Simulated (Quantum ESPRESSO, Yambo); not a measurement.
# Excitons of SnGeH2 (chair-type functionalised monolayer): kernels and approximations, part 4 of 4

Aim: follow the lowest exciton of SnGeH2 (chair-type functionalised monolayer) as the mesh is refined.

Quantum ESPRESSO 7.5 and Yambo 5.3.0; PBE and many-body steps on it, plane waves. Known limits of the many-body steps: not at the basis limit; no spin-orbit coupling; bindings not settled in the k mesh.

So far. Step 15 (k mesh (9×9×1)): The lowest state lies at 0.875 eV, 0.525 eV under the direct gap. Step 16 (Empty states on the mesh, 12×12×1 mesh, 43 bands): On this mesh the gap is 0.609 eV.

## Step 18: k mesh (12×12×1)

This step: Bethe-Salpeter equation on PBE with a scissors shift, plane waves, norm-conserving pseudopotentials.

Input file bse11.in:

```
optics
bss
bse
em1s
dipoles
rim_cut
rim_w
RandQpts= 3000000
RandGvec= 100 RL
CUTGeo= "slab z"
RandGvecW= 9 RL
Chimod= "HARTREE"
BSKmod= "SEX"
BSEmod= "resonant"
BSSmod= "d"
BSENGexx= 30 Ry
BSENGBlk= 4 Ry
% BSEQptR
 1 | 1 |
%
% BSEBands
 22 | 24 |
%
% BEnRange
 0 | 4 | eV
%
% BDmRange
 0.1 | 0.1 | eV
%
BEnSteps= 81
% BLongDir
 1 | 0 | 0 |
%
% BndsRnXs
 1 | 43 |
%
NGsBlkXs= 4 Ry
% LongDrXs
 1 | 1 | 0 |
%
% KfnQP_E
 0.792 | 1.0 | 1.0 |
%
WRbsWF
```

On the command line:

```console
$ OMP_NUM_THREADS=1 mpirun -n 4 yambo -F bse11.in -J bse11 -C bse11 > bse11.log
```

What it wrote:

```text
 Yambo, version 5.3.0

 [02] CORE Variables Setup
 =========================

  [... cell, symmetries and grids as in the set-up ...]

  [02.05] Energies & Occupations
  ==============================

  [X] === General ===
  [X] Electronic Temperature                        :  0.000000  0.000000 [eV K]
  [X] Bosonic    Temperature                        :  0.000000  0.000000 [eV K]
  [X] Finite Temperature mode                       : no
  [X] El. density                                   :  0.16143E+24 [cm-3]
[...]
< -Wc [G = 5,G`=0] > 0.126998E-4  0.00000 * < -Wc [G = 6,G`=0] >-0.271183E-5  0.00000
     < -Wc [G = 7,G`=0] >-0.271084E-5  0.00000 * < -Wc [G = 8,G`=0] > 0.724939E-7  0.00000
     < -Wc [G = 9,G`=0] > 0.724603E-7  0.00000

    [09.01.05.04] Screened interaction header I/O
    =============================================

    [09.01.05.05] Main kernel loop
    ==============================

    [09.01.05.06] Wave-Function Phases
    ==================================

    [BSE] WF phases found       :  88.30409 [o/o]

   [09.01.06] BSE solver(s) @q1
   ============================

   [09.01.07] Diago Solver @q1
   ===========================

 [12] Game Over & Game summary
```

Numbers from this step:

```yaml
transitions_in_the_window: 288
direct_gap_of_the_transition_levels: 1.401 eV
lowest_state: 0.9006 eV
first_strong_exciton_over_a_fiftieth_of_the_strongest_listed: 0.9006 eV
binding_of_the_lowest_state_below_the_direct_gap: 0.5000 eV
```

The lowest state lies at 0.901 eV, 0.500 eV under the direct gap.

Sheet polarisability (bohr); field along x; broadening 0.1 eV; transition window only. Limits: finite bands, cutoff and mesh; no spin-orbit coupling; exciton not shown settled in the k mesh. Table of Im polarisability of the sheet by photon energy; read off at these points:

```csv
photon energy (eV),BSE,no electron-hole interaction
0.00,0.701,0.269
0.10,0.863,0.305
0.20,1.10,0.349
0.30,1.44,0.406
0.45,2.42,0.523
0.55,3.79,0.635
0.65,6.77,0.792
0.75,14.8,1.02
0.85,38.1,1.38
0.90,48.0,1.63
0.95,38.9,1.97
1.10,10.1,4.03
1.20,5.48,7.88
1.30,3.74,19.4
1.40,3.18,38.9
1.50,3.46,19.8
1.60,5.18,8.18
1.75,16.2,3.52
1.80,17.2,2.96
1.85,12.5,2.62
1.95,5.55,2.40
2.05,3.41,2.80
2.15,2.88,4.44
2.25,3.16,9.90
2.40,5.94,10.4
2.50,11.6,4.49
2.60,21.2,2.62
2.65,24.1,2.23
2.70,19.4,2.02
2.80,12.0,1.94
2.90,15.0,2.27
3.00,23.9,3.31
3.05,19.3,4.29
3.15,10.6,8.84
3.25,6.17,15.2
3.35,3.93,8.84
3.45,3.73,7.34
3.55,3.75,11.7
3.70,3.18,15.4
3.80,4.57,17.2
3.90,3.60,12.8
4.00,2.21,11.4
```

The window of bands is narrower than in the first exciton run, so this row is not like for like with it.

## Step 19: The runs together

```csv
run,mesh,transitions,broadening (eV),direct gap (eV),lowest state (eV),binding (eV),tallest peak (eV),height
excitons,6×6×1,540,0.1,1.401,0.894,0.507,0.90,170
levels from G0W0,6×6×1,108,0.1,1.401,0.896,0.505,0.90,169
triplet (no exchange term),6×6×1,108,0.1,1.401,0.862,0.539,-,-
beyond Tamm-Dancoff,6×6×1,108,0.1,1.401,0.894,0.507,0.90,161
finite momentum (q 2),6×6×1,72,0.1,-,1.334,-,2.90,0.662
finite momentum (q 3),6×6×1,72,0.1,-,1.948,-,3.30,0.240
RPA with local fields (no direct term),6×6×1,540,0.1,1.401,-,-,1.40,144
k mesh (9×9×1),9×9×1,486,0.1,1.401,0.875,0.525,0.90,75.2
k mesh (12×12×1),12×12×1,288,0.1,1.401,0.901,0.500,0.90,48.0
```

## Step 20: Summary of results

| Quantity | Value |
| --- | --- |
| excitons | lowest state 0.894 eV (not settled in the k mesh) |
| levels from G0W0 | lowest state 0.896 eV (not settled in the k mesh) |
| triplet (no exchange term) | lowest state 0.862 eV (not settled in the k mesh) |
| beyond Tamm-Dancoff | lowest state 0.894 eV (not settled in the k mesh) |
| finite momentum (q 2) | lowest state 1.334 eV (not settled in the k mesh) |
| finite momentum (q 3) | lowest state 1.948 eV (not settled in the k mesh) |
| RPA with local fields (no direct term) | tallest peak 1.4 eV |
| k mesh (9×9×1) | lowest state 0.875 eV (not settled in the k mesh) |
| k mesh (12×12×1) | lowest state 0.901 eV (not settled in the k mesh) |

On the 6×6×1 mesh the lowest exciton lies at 0.894 eV, 0.507 eV below the direct gap. Levels from G0W0, against «excitons (6×6×1)»: the lowest state stays within 0.01 eV (keys changed: BSEBands, KfnQP_E, BEnRange, BEnSteps and the band window). Triplet (no exchange term), against «excitons (6×6×1)»: the lowest state moves by −0.032 eV (keys changed: BSEBands, BSENGexx, BEnRange, BEnSteps and the band window). Triplets are dark. Beyond Tamm-Dancoff, against «excitons (6×6×1)»: the lowest state stays within 0.01 eV (keys changed: BSEBands, BSEmod, BEnRange, BEnSteps and the band window). Finite momentum (q 2), against «excitons (6×6×1)»: the lowest state moves by +0.440 eV (keys changed: BSEBands, BSEQptR, BEnRange, BEnSteps and the band window). Finite momentum (q 3), against «excitons (6×6×1)»: the lowest state moves by +1.054 eV (keys changed: BSEBands, BSEQptR, BEnRange, BEnSteps and the band window). RPA with local fields (no direct term), against «excitons (6×6×1)»: the tallest peak goes from 0.90 eV to 1.40 eV (keys changed: BSKmod, BSSmod and BSHayTrs). k mesh (9×9×1), against «excitons (6×6×1)»: the lowest state moves by −0.018 eV (keys changed: BndsRnXs, NGsBlkXs, BSEBands, BSENGBlk, BEnRange, BEnSteps, the mesh and the band window). k mesh (12×12×1), against «k mesh (9×9×1)»: the lowest state moves by +0.025 eV (keys changed: BSEBands, BEnRange, BEnSteps, the mesh and the band window). A rigid shift treats all transitions alike. In the G0W0 table the openings from the upper filled bands to the empty bands at the same k run from +0.77 to +1.37 eV (median +1.05), where the shift is +0.79 eV, so peaks stand off by such differences. Lines within a few meV of each other can be one level split by numerical noise, or distinct levels. Screening is static and electronic alone, and only transitions inside the band window count. The many-body steps are scalar-relativistic: spin-orbit coupling is not in them.

[Paths, hosts, dates, memory and timing lines, banners, echoed tables and standing remarks are left out of the program output.]

[Logs are printed without paths, hosts, clocks, repeated set-up lines and the standing remarks that a program may print on its own settings, such as how far it seeks lower states.]

[Runs of the session that timed out or met a known fault of the program may be left out.]

[Hosts, paths, dates, database ids (printed as entryN), source tags and the programs' standing remarks are cut or masked in the printed files.]
